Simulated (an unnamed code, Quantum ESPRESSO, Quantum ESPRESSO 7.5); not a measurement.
# STM maps of germanene, 1 layer

Wanted: constant-height and constant-current maps of germanene, 1 layer.

Calculated with Quantum ESPRESSO 7.5; plane-wave DFT, LDA, GBRV ultrasoft pseudopotentials (geometry and cross-check by the unnamed code with PAW datasets; geometry under PBE).

Report form: the programs' logs are mostly left out.

### Step 1. Set-up

The cell holds 2 atoms: 2 Ge. Cell: a = 4.060 Å, b = 4.060 Å, c = 16.690 Å, α = 90.0°, β = 90.0°, γ = 120.0°. It derives from Ge. Vacuum lies along c.

### Step 2. Relaxation with the unnamed code

The geometry comes first, from a plane-wave PAW code, so that the later runs on this slab share one structure.

The input, input.yaml:

```yaml
crystal:
  lattice:
    - [4.06, 0.0, 0.0]
    - [-2.03, 3.5160631394, 0.0]
    - [0.0, 0.0, 16.69]
  atoms:
    - { symbol: Ge, position: [0.6666666667, 0.3333333333, 0.4793289395] }
    - { symbol: Ge, position: [0.3333333333, 0.6666666667, 0.5206710605] }
kpoints:
  mp_grid: { grid: [12, 12, 1] }
hamiltonian:
  xc: pbe
scf:
  occupations: { method: fermi_dirac, width: 0.05 }
  convergence: { dr2_threshold: 1.0e-08 }
relax:
  f_tol: 0.02
output:
  write_potential: true
  write_density: true
  volumetric_format: npy
```

Run with:

```sh
> dft run input.yaml --threads 2 --pin off --max-ram 4096MiB --backend cpu --events-out ev --progress --plain --runs-dir out
```

Run time: 3.9 s. Hardware: 2 threads of Intel Xeon Platinum 8488C (Sapphire Rapids), shared host; peak memory 0.54 GiB.

The steps of the relaxation:

```csv
step,energy less that of the first step (eV),largest force component (eV/Å)
1,0.0000,0.0644
2,-0.0005,0.0001
```

Final coordinates:

```xyz
2
Lattice="4.0600 0.0000 0.0000 -2.0300 3.5161 0.0000 0.0000 0.0000 16.6900" Properties=species:S:1:pos:R:3
Ge    2.0300    1.1720    8.0084
Ge    0.0000    2.3440    8.6816
```

This step gave:

| Quantity | Value |
| --- | --- |
| free energy | -8589.0106 eV |
| energy at zero smearing | -8589.0096 eV |
| smearing term TS | 0.001938 eV |
| Fermi energy | -2.039 eV |
| symmetry operations | 12 |

### Step 3. SCF with pw.x

Both faces are alike, so no dipole correction is needed.

Level of this step: plane-wave DFT, LDA, GBRV ultrasoft pseudopotentials (Quantum ESPRESSO 7.5).

The input, scf.in:

```
&control
  prefix = 'scf'
  outdir = './out'
  pseudo_dir = './pseudo'
  calculation = 'scf'
  tprnfor = .true.
/
&system
  ibrav = 0
  nat = 2
  ntyp = 1
  ecutwfc = 40
  ecutrho = 200
  occupations = 'smearing'
  smearing = 'gaussian'
  degauss = 0.01
/
&electrons
  conv_thr = 1e-07
  mixing_beta = 0.4
  electron_maxstep = 120
  mixing_mode = 'local-TF'
/
ATOMIC_SPECIES
  Ge  72.6300  ge_lda_v1.4.uspp.F.UPF
CELL_PARAMETERS angstrom
  4.06000000002031 0.00000000000000 0.00000000000000
  -2.03000000001016 3.51606313938241 0.00000000000000
  0.00000000000000 0.00000000000000 16.69000000000000
ATOMIC_POSITIONS crystal
  Ge  0.666666666667 0.333333333333 0.479832091835
  Ge  0.333333333333 0.666666666667 0.520167908165
K_POINTS automatic
  12 12 1 0 0 0
```

Run with:

```sh
> OMP_NUM_THREADS=1 mpirun -n 2 pw.x -nk 2 -in scf.in > scf.out
```

Numbers from this step:

```
free energy             : -5797.0639 eV
energy at zero smearing : -5797.0628 eV
Fermi energy            : -2.328 eV
```

By routine:

```csv
routine,calls
PWSCF,1
electrons,1
c_bands,11
cegterg,110
h_psi,617
vloc_psi,617
fftw,11678
sum_band,11
init_run,1
mix_rho,11
newd,11
ffts,1045
hinit0,1
fft,69
```

### Step 4. Potential by pp.x

The electrostatic potential (plot_num = 11) is written and averaged over planes.

The input, pot.in:

```
&inputpp
  prefix = 'scf'
  outdir = './out'
  filplot = 'pot.dat'
  plot_num = 11
/
```

Run with:

```sh
> OMP_NUM_THREADS=1 mpirun -n 2 pp.x -in pot.in > pot.out
```

Numbers from this step:

```
work function of the upper face                                       : 4.729 eV
slope of the potential above                                          : 5.58e-5 eV/Å
upper vacuum line continued to the top atoms, over the Fermi level    : 4.728 eV
work function of the lower face                                       : 4.729 eV
slope of the potential below                                          : -4.75e-5 eV/Å
lower vacuum line continued to the bottom atoms, over the Fermi level : 4.728 eV
```

Electrostatic potential energy of an electron; zero at the Fermi level. The potential energy, planar mean by z:

```csv
z (Å),"potential energy, planar mean (eV)"
0,4.73
1,4.73
2,4.73
3,4.73
4,4.73
5,4.72
6,4.57
7,2.46
8,-8.60
9,-5.22
10,3.73
11,4.66
12,4.72
13,4.73
14,4.73
15,4.73
16,4.73
```

The vacuum is flat to 0.1 meV/Å, so its level is well defined. Inside the slab the curve depends on the local part of the pseudopotentials; only the vacuum level has a meaning of its own.

### Step 5. Denser mesh at fixed density

An energy window needs more k-points and empty bands than the ground state, and tightly converged tails in the vacuum.

nscf.in, as its differences from the input of step 3:

```diff
@@ -1,7 +1,6 @@
 &control
-  prefix = 'scf'
+  prefix = 'nscf'
   outdir = './out'
   pseudo_dir = './pseudo'
-  calculation = 'scf'
-  tprnfor = .true.
+  calculation = 'nscf'
 /
@@ -16,5 +15,6 @@
   degauss = 0.01
+  nbnd = 21
 /
 &electrons
-  conv_thr = 1e-07
+  conv_thr = 1e-09
   mixing_beta = 0.4
@@ -22,2 +22,3 @@
   mixing_mode = 'local-TF'
+  diago_full_acc = .true.
 /
@@ -33,2 +34,2 @@
 K_POINTS automatic
-  12 12 1 0 0 0
+  18 18 1 0 0 0
```

Run with:

```sh
> cp -r out/scf.save out/nscf.save
> cp out/scf.xml out/nscf.xml
> OMP_NUM_THREADS=1 mpirun -n 2 pw.x -nk 1 -in nscf.in > nscf.out
```

This step gave:

```
Fermi energy : -2.327 eV
```

By routine:

```csv
routine,calls
PWSCF,1
electrons,1
c_bands,1
cegterg,90
h_psi,1601
vloc_psi,1601
fftw,33086
init_run,1
h_psi:calbec,1601
calbec,1601
cdiaghg,1511
add_vuspsi,1601
s_psi,1601
hinit0,1
```

### Step 6. States from -1 to 0 eV

plot_num = 10 sums |ψ|² between emin and emax. In the Tersoff-Hamann picture the current is taken as proportional to this sum, best at low bias; filled states show at negative sample bias.

The input, ildos0.in:

```
&inputpp
  prefix = 'nscf'
  outdir = './out'
  filplot = 'ildos0.dat'
  plot_num = 10
  emin = -3.3273
  emax = -2.3273
/
```

Run with:

```sh
> OMP_NUM_THREADS=1 mpirun -n 2 pp.x -in ildos0.in > ildos0.out
```

Read from the output:

| Item | Value |
| --- | --- |
| corrugation, -1 to 0 eV, current set at 3.5 Å | 1.185 Å |
| decay constant κ of the states from -1 to 0 eV (the density falls as exp(−2κz)) | 1.417 Å⁻¹ |

Window -1 to 0 eV. Planar mean of the window's density against height over the top atom:

```csv
height over the top atom (Å),planar mean of the window's density (e/Å³)
1.50,0.00289
1.70,0.00182
1.90,0.00111
2.10,6.7e-4
2.30,4.0e-4
2.50,2.3e-4
2.70,1.3e-4
2.90,7.8e-5
3.10,4.4e-5
3.30,2.5e-5
3.50,1.4e-5
3.70,7.9e-6
3.90,4.4e-6
4.10,2.5e-6
4.30,1.4e-6
4.50,7.7e-7
4.70,4.3e-7
4.90,2.4e-7
```

Density over a1 and a2. Window -1 to 0 eV about the Fermi level; constant height, 2.5 Å over the top atom.

Ten even steps from '0' (0.17 × 1e-4 e/Å³) to '9' (5.87 × 1e-4 e/Å³), each cell a mean:
```
000001112233445555555444332211000000
000011223344556666665544332211000000
001112234455667777766554332211000000
111223445667788887776554332211100000
122334556778889988776554332211111111
223445667889999998776554332211111112
334456778999999988776544332221111222
345567789999999987765543332222222223
455667889999998877655443322222222333
455677888898888776554433322222223334
555667778888777665544333322222333344
455666667766665554443333322223333344
445555555555554444333333322333333344
444444444444444333333333333333333333
333333333333333333333333333333333333
222222222222222222222233322222222222
111111111122222222223333322222222222
111111111111122222233333322222211111
000000001111122223333333322222111110
000000001111222333333333322221110000
000000001112233334444433322211100000
000000011222334444444443332211100000
```
Columns: a1 from 0 to 0.972; rows upwards: a2 from 0 to 0.972.

Density over a1 and a2. Window -1 to 0 eV about the Fermi level; constant height, 3.5 Å over the top atom.

Ten even steps from '_' (0.17 × 1e-5 e/Å³) to '@' (3.00 × 1e-5 e/Å³), each cell a mean:
```
__________....::::--====++++++************++++====----::::....__________
______....::::----====++******########******++====----::::....__________
__......::::--====++****################****++++==----::::....__________
....::::--====++****####%%%%%%%%%%%%%%####**++++==----::::......____....
::::----==++++**####%%%%%%@@@@@@@@%%%%####**++++==----::::..............
----====++****##%%%%@@@@@@@@@@@@@@%%%%####**++++==----::::::......::::::
--==++++****##%%%%@@@@@@@@@@@@@@@@%%%%##****++====----::::::::::::::::--
==++++**####%%%%@@@@@@@@@@@@@@@@%%%%####**++++====------::::::::------==
++++****##%%%%%%@@@@@@@@@@@@@@%%%%####****++++====------------------====
++****####%%%%%%@@@@@@@@@@%%%%%%####****++++======--------------======++
++****######%%%%%%%%%%%%%%######******++++======--------------======++++
++********################******++++++++========------------========++++
++++++********************++++++++++==========------------============++
==++++++++++++++++++++++++==================--------------==============
================================----------------------------------======
------------------------------------------------------------------------
::::::::::::::::::::::::::--------------------------------------::::::::
..................::::::::::------------========------------::::::::....
..________..........::::::::--------==============------::::::::........
______________......::::::------==================------::::........____
______________....::::::----======++++++++========----::::::....________
____________....::::----======++++++++++++++++====----::::....__________
```
Columns: a1 from 0 to 0.972; rows upwards: a2 from 0 to 0.972.

Tip height over the top atom over a1 and a2. Window -1 to 0 eV about the Fermi level; constant current, set by the mean density at 3.5 Å.

Ten even steps from '_' (2.58 Å) to '@' (3.75 Å), each cell a mean:
```
__..::--====++****######%%%%%%%%%%%%%%%%%%%%%%%%######**++++==--::..____
::::--==++++****####%%%%%%%%@@@@@@@@@@@@%%%%%%%%######**++++==--::::....
--====++****####%%%%%%%%@@@@@@@@@@@@@@@@@@%%%%%%######**++++==----::::--
++++****####%%%%%%%%@@@@@@@@@@@@@@@@@@@@@@%%%%%%######**++++============
******####%%%%%%@@@@@@@@@@@@@@@@@@@@@@@@@@%%%%%%######****++++======++++
**####%%%%%%%%@@@@@@@@@@@@@@@@@@@@@@@@@@@@%%%%%%######****++++++++++****
####%%%%%%@@@@@@@@@@@@@@@@@@@@@@@@@@@@@@@@%%%%%%######****************##
##%%%%%%@@@@@@@@@@@@@@@@@@@@@@@@@@@@@@@@%%%%%%%%######************######
%%%%%%@@@@@@@@@@@@@@@@@@@@@@@@@@@@@@@@%%%%%%%%##########****##########%%
%%%%%%@@@@@@@@@@@@@@@@@@@@@@@@@@@@@@%%%%%%%%%%######################%%%%
%%%%%%@@@@@@@@@@@@@@@@@@@@@@@@@@@@%%%%%%%%%%######################%%%%%%
%%%%%%%%@@@@@@@@@@@@@@@@@@@@%%%%%%%%%%%%%%########################%%%%%%
%%%%%%%%%%%%%%%%%%%%%%%%%%%%%%%%%%%%%%############################%%%%%%
%%%%%%%%%%%%%%%%%%%%%%%%%%%%%%%%######################################%%
########################################################################
########################################################################
******************************################################**********
++++++++++++++++++++**********############################********++++++
====----========++++++******############################******++++++====
::::::::::----==++++++****############%%%%%%##########******++++====----
..__....::--====++++****########%%%%%%%%%%%%%%########****++++==----::..
______..::--==++++****######%%%%%%%%%%%%%%%%%%%%######****++====--::..__
```
Columns: a1 from 0 to 0.972; rows upwards: a2 from 0 to 0.972.

Density of the states in the window in the ca plane at fractional y = 0.333, with atoms of Ge within 0.2 Å of it.

Ten steps, logarithmic in the rise over the least value, from '0' (0.00 × 1e-2 Å⁻³) to '9' (4.16 × 1e-2 Å⁻³), each cell a mean:
```
00000000000000023567887776432100000000000000
00000000000000124688877776432100000000000000
00000000000000135689895776432100000000000000
00000000000000135689895776432100000000000000
00000000000000124689877776432100000000000000
00000000000000123568887776432100000000000000
00000000000000012456777766532100000000000000
00000000000000012345566666532100000000000000
00000000000000012345566666532100000000000000
00000000000000012356677766532100000000000000
```
Columns run along c (16.7 Å), rows up along a (4.1 Å). Atoms in or near the plane, at fractional coordinates: Ge at (0.48, 0.67).

[end of part 1 of 3]

[Logs are printed without paths, hosts, clocks, repeated set-up lines and the standing remarks that a program may print on its own settings, such as how far it seeks lower states.]

[Hosts, paths, dates, database ids (printed as entryN), source tags and the programs' standing remarks are cut or masked in the printed files.]

[Maps of the electrostatic potential energy from the unnamed code leave out the sawtooth potential of an applied field or a dipole correction, so their vacuum need not be flat; planar profiles and work functions include it.]
